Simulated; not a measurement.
# linear Ir chain: one bond drawn out

Aim: how does the conductance of a linear Ir chain fall as one bond is opened?

Main program and level: unnamed code; DFT PBE, plane waves, PAW; relaxation of a chain's period, in the first sound run; inputs show where later runs differ.

## 1. Starting point

The cell holds 1 atom: 1 Ir. Its edges and angles: a = 7.500 Å, b = 7.500 Å, c = 2.623 Å, α = 90.0°, β = 90.0°, γ = 90.0°. Vacuum lies along a and b. The structure's axis is c.

## 2. Relaxation of atoms and period

Band widths follow the bond lengths, so the chain is relaxed first. The atoms and the third cell vector are free; the box across stays fixed as vacuum. Moments are seeded so that a magnetic state can form if it lies lower. A Fermi-Dirac smearing is set since the result may be a metal. The pressure printed is a third of the stress's trace over the whole box, vacuum included; only the stress along the axis is relaxed.

input.yaml

```yaml
crystal:
  lattice:
    - [7.5, 0.0, 0.0]
    - [0.0, 7.5, 0.0]
    - [0.0, 0.0, 2.6226]
  atoms:
    - { symbol: Ir, position: [0.5, 0.5, 0.0], spin: 1.0 }
magnetization:
  spin_polarized: true
kpoints:
  mp_grid: { grid: [1, 1, 31] }
scf:
  occupations: { method: fermi_dirac, width: 0.05 }
hamiltonian:
  xc: pbe
relax:
  cell: { fix: [a, b, alpha, beta, gamma] }
  max_steps: 60
```

Command:

```
$ dft run input.yaml --threads 4 --pin off --max-ram 8192MiB --backend cpu --events-out ev --progress --plain --runs-dir out
```

Numbers of over 12 decimals in the logs are rounded to 6 here.

The program printed:

```text
Engine: dft, x86_64-unknown-linux-gnu
Pseudopotentials: kind: paw
Pseudopotential: Ir, paw, valence charge 17, recommended cutoff 420 eV (normal), Ir.paw
Functional definition: PBE
  parameter kappa = 0.804
  parameter beta = 0.066725
  exchange = pbe_x(kappa = kappa, mu = beta*pi^2/3)
  correlation = pbe_c(beta = beta)
Crystal: 1 atoms, lattice volume = 147.521 Å³
Basis set: ecut = 420 eV, 2913 PW (Γ), exchange–correlation on 108×108×36 points (8 copies of the dense FFT grid, shifted against one another)
Bands: 13, of which v1, the nominal top of the filled ones, is band 9 counted from 1 (8 counted from 0)
Symmetry: 16 space group operations
Space group: P4/mmm (ITA 123), of the structure as read, at distance tolerance 5.3e-5 Å
Magnetic group: BNS 123.339 (UNI 999), of the structure as read, at distance tolerance 5.3e-5 Å
k-points: 16 of 31
Non-local potential: Ir, projectors of the file, l = 0: 3, l = 1: 2, l = 2: 2, l = 3: 1
PAW form: soft (Blöchl's): semilocal exchange-correlation on the pseudo side does not see the compensation charge
PAW one-centre angular grid: Ir, 590 points (default); XC on 64 Gauss nodes
Initial density: superposition of atomic densities (neutral atoms: chi_scale 0, normalization atom)
Starting moments: Σ|m| = 1 μB on 1 of 1 site
Initial wavefunctions: pseudopotential atomic-orbital guess
Functional: x = pbe(κ = 0.804, μ = 0.219515), c = pbe(β = 0.066725)
iter 1 solved again at ethr=6.15e-4 eV; its pass at ethr=3.10e-3 eV (dr2=1.05e-1 eV) is discarded
SCF iter   1: F=—  HF=-11930.440817 eV  |F-HF|=—  |Δ(HF+E_count)|=         —  Δρ=1.15e-2 (↑1.15e-2 ↓5.69e-3)  dr2=1.06e-1  dr2_m=7.71e-2  M=1.177 μB ∫|m|=1.178 μB  β_m=0.30  ethr=6.15e-4  ⟨swp⟩=1.0  Hψ=2943  notcnv=0
Mixer restart at iter 1: flushing history
preconditioner: auto → LDOS  [metal: Δε(μ)=0.055 eV  Ē_g=5.751 eV  σ=0.050 eV  W_gap=0.27  n_scr=20 (ndim 8)  ℏωp=9.2 eV  f_vac=0.678  D(μ)=3.57/eV (n_scr^D=20)]
spin=Collinear: LDOS preconditioning applied to the charge; magnetization (m = ρ↑ − ρ↓) channel mixes plain (no charge-response kernel on spin).
SCF iter   2: F=—  HF=-11930.638193 eV  |F-HF|=—  |Δ(HF+E_count)|=         —  Δρ=9.53e-3 (↑9.53e-3 ↓7.06e-3)  dr2=3.81e-2  dr2_m=8.22e-2  M=1.491 μB ∫|m|=1.492 μB  β_m=0.30  ethr=6.15e-4  ⟨swp⟩=2.2  Hψ=569  notcnv=0
Mixer restart at iter 2: flushing history
SCF iter   3: F=—  HF=-11930.709391 eV  |F-HF|=—  |Δ(HF+E_count)|=   7.12e-2  Δρ=6.80e-3 (↑6.80e-3 ↓5.52e-3)  dr2=1.62e-2  dr2_m=4.60e-2  M=1.531 μB ∫|m|=1.532 μB  β_m=0.65  ethr=2.24e-4  ⟨swp⟩=2.5  Hψ=640  notcnv=0
SCF iter   4: F=—  HF=-11930.789021 eV  |F-HF|=—  |Δ(HF+E_count)|=   7.96e-2  Δρ=8.10e-4 (↑8.02e-4 ↓8.10e-4)  dr2=8.45e-4  dr2_m=3.66e-4  M=1.599 μB ∫|m|=1.601 μB  β_m=0.71  ethr=9.51e-5  ⟨swp⟩=2.7  Hψ=870  notcnv=0
SCF iter   5: F=—  HF=-11930.790145 eV  |F-HF|=—  |Δ(HF+E_count)|=   1.12e-3  Δρ=3.13e-4 (↑2.55e-4 ↓3.13e-4)  dr2=2.02e-4  dr2_m=4.57e-5  M=1.602 μB ∫|m|=1.604 μB  β_m=0.82  ethr=4.97e-6  ⟨swp⟩=2.2  Hψ=840  notcnv=0
SCF iter   6: F=—  HF=-11930.790315 eV  |F-HF|=—  |Δ(HF+E_count)|=   1.71e-4  Δρ=6.15e-5 (↑6.15e-5 ↓4.67e-5)  dr2=5.59e-6  dr2_m=1.80e-6  M=1.601 μB ∫|m|=1.603 μB  β_m=0.81  ethr=1.19e-6  ⟨swp⟩=2.0  Hψ=665  notcnv=0
SCF iter   7: F=—  HF=-11930.790319 eV  |F-HF|=—  |Δ(HF+E_count)|=   3.26e-6  Δρ=3.18e-5 (↑1.83e-5 ↓3.18e-5)  dr2=1.65e-6  dr2_m=3.71e-7  M=1.602 μB ∫|m|=1.604 μB  β_m=0.89  ethr=3.29e-8  ⟨swp⟩=2.2  Hψ=644  notcnv=0
SCF iter   8: F=—  HF=-11930.790321 eV  |F-HF|=—  |Δ(HF+E_count)|=   2.03e-6  Δρ=6.66e-6 (↑6.66e-6 ↓6.48e-6)  dr2=5.22e-8  dr2_m=3.92e-8  M=1.602 μB ∫|m|=1.604 μB  β_m=0.87  ethr=9.73e-9  ⟨swp⟩=2.5  Hψ=746  notcnv=0
SCF iter   9: F=—  HF=-11930.790321 eV  |F-HF|=—  |Δ(HF+E_count)|=   1.42e-7  Δρ=4.58e-6 (↑2.83e-6 ↓4.58e-6)  dr2=2.75e-8  dr2_m=1.20e-8  M=1.602 μB ∫|m|=1.604 μB  β_m=0.94  ethr=3.07e-10  ⟨swp⟩=2.3  Hψ=611  notcnv=0
SCF iter  10: F=-11930.790321 eV  HF=-11930.790321 eV  |F-HF|=2.18e-10  |Δ(HF+E_count)|=   1.74e-8  Δρ=1.59e-6 (↑4.83e-7 ↓1.59e-6)  dr2=1.67e-9  dr2_m=1.06e-9  M=1.602 μB ∫|m|=1.604 μB  ethr=1.62e-10  ⟨swp⟩=2.0  Hψ=1367  notcnv=0
SCF 1 converged in 10 iterations: F = -11930.790321 eV  dr2 = 1.67e-9
  greatest PAW one-centre occupation: 1.001 electrons in one spin orbital (limit 2), on the Ir atom at site 0 (counted from 0), in its partial waves of l = 1
relax step   1: F+E_penalty+E_count = -11930.79032094 eV  Δ(F+E_penalty+E_count) = +0.000e0 eV  max|allowed force component| = 0.000e0 eV/Å  Δτ_max = 0.0000 Å  P = -2.872 GPa  Ω = 147.521 Å³  fix = [a, b, alpha, beta, gamma]  reactions: a -0.122, b -0.122 GPa  (10 SCF iters, dr2 threshold 1.00e-7 eV, accepted)
Crystal: 1 atoms, lattice volume = 140.330 Å³
Basis set: ecut = 420 eV, 2745 PW (Γ), exchange–correlation on 108×108×36 points (8 copies of the dense FFT grid, shifted against one another)
Initial density: handed on by an earlier stage of this run
Starting moments: Σ|m| = 1 μB on 1 of 1 site; this step starts from the density that it was given
Initial wavefunctions: those handed on with the density
iter 1 solved again at ethr=2.00e-5 eV; its pass at ethr=3.10e-3 eV (dr2=3.40e-3 eV) is discarded
SCF iter   1: F=—  HF=-11931.154227 eV  |F-HF|=—  |Δ(HF+E_count)|=         —  Δρ=4.88e-3 (↑4.88e-3 ↓3.80e-3)  dr2=3.35e-3  dr2_m=2.23e-2  M=1.307 μB ∫|m|=1.310 μB  β_m=0.30  ethr=2.00e-5  ⟨swp⟩=1.5  Hψ=3061  notcnv=0
preconditioner: auto → LDOS  [metal: Δε(μ)=0.053 eV  Ē_g=6.276 eV  σ=0.050 eV  W_gap=0.26  n_scr=20 (ndim 8)  ℏωp=9.4 eV  f_vac=0.691  D(μ)=2.76/eV (n_scr^D=20)]
spin=Collinear: LDOS preconditioning applied to the charge; magnetization (m = ρ↑ − ρ↓) channel mixes plain (no charge-response kernel on spin).
SCF iter   2: F=—  HF=-11931.152897 eV  |F-HF|=—  |Δ(HF+E_count)|=   1.33e-3  Δρ=3.63e-3 (↑3.63e-3 ↓3.07e-3)  dr2=1.39e-3  dr2_m=1.35e-2  M=1.281 μB ∫|m|=1.285 μB  β_m=0.65  ethr=1.97e-5  ⟨swp⟩=1.9  Hψ=445  notcnv=0
SCF iter   3: F=—  HF=-11931.153754 eV  |F-HF|=—  |Δ(HF+E_count)|=   8.57e-4  Δρ=9.23e-4 (↑9.23e-4 ↓6.36e-4)  dr2=1.31e-4  dr2_m=7.14e-4  M=1.177 μB ∫|m|=1.182 μB  β_m=0.80  ethr=8.19e-6  ⟨swp⟩=2.0  Hψ=810  notcnv=0
SCF iter   4: F=—  HF=-11931.154514 eV  |F-HF|=—  |Δ(HF+E_count)|=   7.60e-4  Δρ=5.34e-4 (↑5.34e-4 ↓4.58e-4)  dr2=6.23e-5  dr2_m=2.68e-4  M=1.136 μB ∫|m|=1.141 μB  β_m=0.90  ethr=7.73e-7  ⟨swp⟩=2.0  Hψ=756  notcnv=0
SCF iter   5: F=—  HF=-11931.155302 eV  |F-HF|=—  |Δ(HF+E_count)|=   7.89e-4  Δρ=6.54e-5 (↑6.54e-5 ↓4.99e-5)  dr2=6.48e-6  dr2_m=2.83e-6  M=1.067 μB ∫|m|=1.071 μB  β_m=0.87  ethr=3.67e-7  ⟨swp⟩=2.9  Hψ=877  notcnv=0
[...]
SCF iter   6: F=—  HF=-11931.440609 eV  |F-HF|=—  |Δ(HF+E_count)|=   5.69e-6  Δρ=1.71e-5 (↑1.66e-5 ↓1.71e-5)  dr2=3.00e-7  dr2_m=2.36e-7  M=0.737 μB ∫|m|=0.739 μB  β_m=0.88  ethr=8.64e-9  ⟨swp⟩=2.0  Hψ=693  notcnv=0
SCF iter   7: F=—  HF=-11931.440609 eV  |F-HF|=—  |Δ(HF+E_count)|=   8.27e-7  Δρ=3.18e-6 (↑2.05e-6 ↓3.18e-6)  dr2=1.87e-8  dr2_m=1.98e-9  M=0.736 μB ∫|m|=0.738 μB  β_m=0.81  ethr=1.77e-9  ⟨swp⟩=2.0  Hψ=721  notcnv=0
iter 8 did not close the SCF: its close was put off for a magnetic moment that had not settled (scf_convergence_deferred on its scf_iter line)
SCF iter   8: F=-11931.440609 eV  HF=-11931.440609 eV  |F-HF|=4.58e-10  |Δ(HF+E_count)|=   7.03e-9  Δρ=1.44e-6 (↑1.02e-6 ↓1.44e-6)  dr2=9.78e-10  dr2_m=1.43e-9  M=0.736 μB ∫|m|=0.738 μB  β_m=0.86  ethr=1.10e-10  ⟨swp⟩=1.9  Hψ=1376  notcnv=0
SCF iter   9: F=-11931.440609 eV  HF=-11931.440609 eV  |F-HF|=4.55e-11  |Δ(HF+E_count)|=   1.07e-9  Δρ=2.79e-7 (↑1.89e-7 ↓2.79e-7)  dr2=5.31e-11  dr2_m=5.35e-11  M=0.736 μB ∫|m|=0.738 μB  ethr=5.75e-12  ⟨swp⟩=1.0  Hψ=1239  notcnv=0
SCF 3 converged in 9 iterations: F = -11931.440609 eV  dr2 = 5.31e-11
  greatest PAW one-centre occupation: 1.000 electrons in one spin orbital (limit 2), on the Ir atom at site 0 (counted from 0), in its partial waves of l = 0
relax step   3: F+E_penalty+E_count = -11931.44060942 eV  Δ(F+E_penalty+E_count) = -2.853e-1 eV  max|allowed force component| = 0.000e0 eV/Å  Δτ_max = 0.0000 Å  P = -1.541 GPa  Ω = 133.138 Å³  energy of the carried Pulay correction = +8.083e-4 eV  fix = [a, b, alpha, beta, gamma]  reactions: a -0.125, b -0.125 GPa  (9 SCF iters, dr2 threshold 1.00e-7 eV, accepted)
[...]
relax step   4: F+E_penalty+E_count = -11931.48858158 eV  Δ(F+E_penalty+E_count) = -4.797e-2 eV  max|allowed force component| = 0.000e0 eV/Å  Δτ_max = 0.0000 Å  P = +0.928 GPa  Ω = 126.069 Å³  energy of the carried Pulay correction = +1.224e-3 eV  fix = [a, b, alpha, beta, gamma]  reactions: a -0.124, b -0.124 GPa  (7 SCF iters, dr2 threshold 1.00e-7 eV, accepted)
[...]
relax step   5: F+E_penalty+E_count = -11931.51010640 eV  Δ(F+E_penalty+E_count) = -2.152e-2 eV  max|allowed force component| = 0.000e0 eV/Å  Δτ_max = 0.0000 Å  P = -0.076 GPa  Ω = 128.419 Å³  energy of the carried Pulay correction = +1.084e-3 eV  fix = [a, b, alpha, beta, gamma]  reactions: a -0.125, b -0.125 GPa  (7 SCF iters, dr2 threshold 1.00e-7 eV, accepted)
Basis set: ecut = 420 eV, 2511 PW (Γ), exchange–correlation on 108×108×32 points (8 copies of the dense FFT grid, shifted against one another)
Initial wavefunctions: pseudopotential atomic-orbital guess (no wavefunctions were taken with the density)
iter 1 solved again at ethr=1.92e-7 eV; its pass at ethr=3.10e-3 eV (dr2=3.26e-5 eV) is discarded
SCF iter   1: F=—  HF=-11931.508396 eV  |F-HF|=—  |Δ(HF+E_count)|=         —  Δρ=1.22e-4 (↑1.22e-4 ↓1.22e-4)  dr2=1.28e-5  dr2_m=1.25e-7  M=0.643 μB ∫|m|=0.644 μB  β_m=0.65  ethr=1.92e-7  ⟨swp⟩=3.6  Hψ=3578  notcnv=0
preconditioner: auto → LDOS  [metal: Δε(μ)=0.077 eV  Ē_g=7.108 eV  σ=0.050 eV  W_gap=0.33  n_scr=8 (ndim 8)  ℏωp=9.8 eV  f_vac=0.698  D(μ)=2.15/eV (n_scr^D=12)]
spin=Collinear: LDOS preconditioning applied to the charge; magnetization (m = ρ↑ − ρ↓) channel mixes plain (no charge-response kernel on spin).
SCF iter   2: F=—  HF=-11931.508403 eV  |F-HF|=—  |Δ(HF+E_count)|=   6.78e-6  Δρ=4.15e-5 (↑4.15e-5 ↓3.99e-5)  dr2=1.01e-6  dr2_m=2.23e-7  M=0.643 μB ∫|m|=0.645 μB  β_m=0.57  ethr=7.52e-8  ⟨swp⟩=2.0  Hψ=678  notcnv=0
SCF iter   3: F=—  HF=-11931.508404 eV  |F-HF|=—  |Δ(HF+E_count)|=   1.21e-6  Δρ=1.47e-5 (↑1.40e-5 ↓1.47e-5)  dr2=1.08e-7  dr2_m=1.23e-7  M=0.644 μB ∫|m|=0.645 μB  β_m=0.78  ethr=5.96e-9  ⟨swp⟩=2.1  Hψ=521  notcnv=0
SCF iter   4: F=—  HF=-11931.508405 eV  |F-HF|=—  |Δ(HF+E_count)|=   1.84e-7  Δρ=4.50e-6 (↑3.27e-6 ↓4.50e-6)  dr2=5.71e-9  dr2_m=1.49e-8  M=0.644 μB ∫|m|=0.645 μB  β_m=0.89  ethr=6.34e-10  ⟨swp⟩=2.4  Hψ=648  notcnv=0
SCF iter   5: F=—  HF=-11931.508405 eV  |F-HF|=—  |Δ(HF+E_count)|=   7.82e-9  Δρ=8.42e-7 (↑8.30e-7 ↓8.42e-7)  dr2=5.35e-10  dr2_m=6.04e-10  M=0.644 μB ∫|m|=0.645 μB  β_m=0.95  ethr=3.36e-11  ⟨swp⟩=2.0  Hψ=676  notcnv=0
SCF iter   6: F=—  HF=-11931.508405 eV  |F-HF|=—  |Δ(HF+E_count)|=   3.08e-8  Δρ=2.02e-7 (↑2.02e-7 ↓1.70e-7)  dr2=7.99e-11  dr2_m=1.01e-11  M=0.644 μB ∫|m|=0.645 μB  β_m=0.91  ethr=3.15e-12  ⟨swp⟩=2.4  Hψ=693  notcnv=0
SCF iter   7: F=—  HF=-11931.508405 eV  |F-HF|=—  |Δ(HF+E_count)|=  5.46e-12  Δρ=3.94e-8 (↑3.94e-8 ↓2.81e-8)  dr2=1.65e-12  dr2_m=9.39e-13  M=0.644 μB ∫|m|=0.645 μB  β_m=0.89  ethr=1.00e-12  ⟨swp⟩=2.2  Hψ=623  notcnv=0
SCF iter   8: F=-11931.508405 eV  HF=-11931.508405 eV  |F-HF|=1.82e-12  |Δ(HF+E_count)|=  1.09e-11  Δρ=6.34e-9 (↑6.34e-9 ↓4.59e-9)  dr2=7.13e-14  dr2_m=1.79e-14  M=0.644 μB ∫|m|=0.645 μB  ethr=1.00e-12  ⟨swp⟩=3.7  Hψ=1516  notcnv=0
SCF 6 converged in 8 iterations: F = -11931.508405 eV  dr2 = 7.13e-14
relax step   6: F+E_penalty+E_count = -11931.50840461 eV  Δ(F+E_penalty+E_count) = +1.702e-3 eV  max|allowed force component| = 0.000e0 eV/Å  Δτ_max = 0.0000 Å  P = -0.076 GPa  Ω = 128.419 Å³  fix = [a, b, alpha, beta, gamma]  reactions: a -0.123, b -0.123 GPa  stress off target by 1.83e-2 GPa on what of the cell is left free  SCF on the basis re-selected at this cell (its energy is not comparable with the rows above)  (8 SCF iters)
basis re-selected at this cell: Δ(F+E_penalty+E_count) = +1.702e-3 eV, ΔP = +0.001 GPa vs the last step (what re-selecting the basis moved, of the pressure what is left beyond the Pulay correction that the steps carried, after the strain that the cell walked since its last selection, with what the two solves' SCF thresholds leave and, on support functions, any second-order correction that the steps lacked; it is no measure of the basis error at this ecutwfc). The dense FFT grid was sized anew with the basis: this SCF ran on 54×54×16 points, the steps before it on 54×54×18, so part of this shift can come from that change (see relax.cell in the input reference). [rest of the remark cut]
SCF converged after 8 iterations
Magnetization: 0.6438 μB (8.8219 up, 8.1781 down)
Absolute magnetization: 0.6454 μB (∫|ρ↑−ρ↓|, with the PAW one-centre terms)
Spin contamination: 0.0010 ħ² per cell (⟨S²⟩ above its minimum at these occupations)
Per-site moments (μB) at R_I (Å): [(0.457000, 0.941738)]
Free energy (F): -11931.508405 eV
Harris-Foulkes:  -11931.508405 eV  (|F-HF|=1.82e-12)
Internal energy: -11931.490863 eV  (E = F + TS)
E sigma→0 (E₀):  -11931.499634 eV
Entropy (-TS):   -0.017542 eV (-17.542 meV/atom)
Fermi energy:    -2.343390 eV
--- Per-component energies (eV) ---
  E_band       = -532.520452
  E_kinetic    = 619.438540
  E_local      = -4713.706502  (includes V_loc(G=0)·N_el)
  E_nonlocal   = 76.732668
  E_hartree    = 2006.269965
  E_xc         = -263.580212
  E_vxc        = -293.911262  (∫ρ·V_xc dr)
  E_paw        = -9224.542459  (= ΣΔE_a)
  E_vpaw       = -233.613875  (= ΣTr[D̂ρ^β])
  E_aug_tail   = 0.000067  (compensation charges beyond the density's cutoff)
  E_ewald      = -432.102931
  E_smearing   = -0.017542  (= −TS)
  E_closure    = 0.000000  (closes the sum)
  Σ components = -11931.508405   (vs F -11931.508405, Δ=0.00e0)
--- Forces (eV/Å), atoms counted from 1 ---
  atom   1  Ir     0.00000000     0.00000000     0.00000000
  max |Σ_I F_I| component: 0.00e0 eV/Å
--- Stress (GPa, compression-positive) ---
       -0.122554       0.000000       0.000000
        0.000000      -0.122554       0.000000
        0.000000       0.000000       0.018329
  P = ⅓ Tr σ = -0.0756 GPa (-0.756 kbar)
--- Relaxed structure (5 steps of the walk, 5 accepted, 1 SCFs on fresh bases) ---
  F+E_penalty+E_count = -11931.50840461 eV   max|allowed force component| = 0.000e0 eV/Å   (the final SCF, on the basis selected at the relaxed cell)
  cell:  # Å, volume = 128.4188 Å³
    - [7.5, 0.0, 0.0]
    - [0.0, 7.5, 0.0]
    - [0.0, 0.0, 2.283000]
  atoms:
    - { symbol: Ir, position: [0.5, 0.5, 0.0] }
```

Elapsed: 7.8 s, on 4 threads of AMD EPYC 7R43, shared host; peak memory 0.46 GiB; 24 s of CPU time.

Relaxation path:

```
step  energy less that of the first step (eV)  largest force component (eV/Å)  pressure (GPa)  volume (Å³)
   1                                   0.0000                          0.0000           -2.87       147.52
   2                                  -0.3650                          0.0000           -2.65       140.33
   3                                  -0.6503                          0.0000           -1.54       133.14
   4                                  -0.6983                          0.0000            0.93       126.07
   5                                  -0.7198                          0.0000           -0.08       128.42
  6*                                  -0.7181                          0.0000           -0.08       128.42
```

Relaxation steps marked * repeat the geometry before them on a plane-wave basis chosen anew for their cell, so energy and pressure can jump there.

```
cell as run  before  after   change
      c (Å)   2.623  2.283  -12.9 %
```

Final coordinates:

```xyz
1
Lattice="7.5000 0.0000 0.0000 0.0000 7.5000 0.0000 0.0000 0.0000 2.2830" Properties=species:S:1:pos:R:3
Ir    3.7500    3.7500    0.0000
```

This step gave:

| Item | Value |
| --- | --- |
| energy at zero smearing | -11931.4996 eV |
| total moment | 0.6438 μB |
| absolute moment | 0.6454 μB |
| cell length along the wire | 2.283 Å |

Site moment by atom:

```
atom  site moment (μB)
 Ir1             0.457
```

The cell's length comes to 2.283 Å with an absolute moment of 0.65 μB a cell. That is -13 % against the start, more than a small adjustment.

The cell shrank by 12.9 % in its periodic edges.

(Continued in part 2 of 5.)

[Logs are printed without paths, hosts, clocks, repeated set-up lines and the standing remarks that a program may print on its own settings, such as how far it seeks lower states.]

[Hosts, paths, dates, database ids (printed as entryN), source tags and the programs' standing remarks are cut or masked in the printed files.]
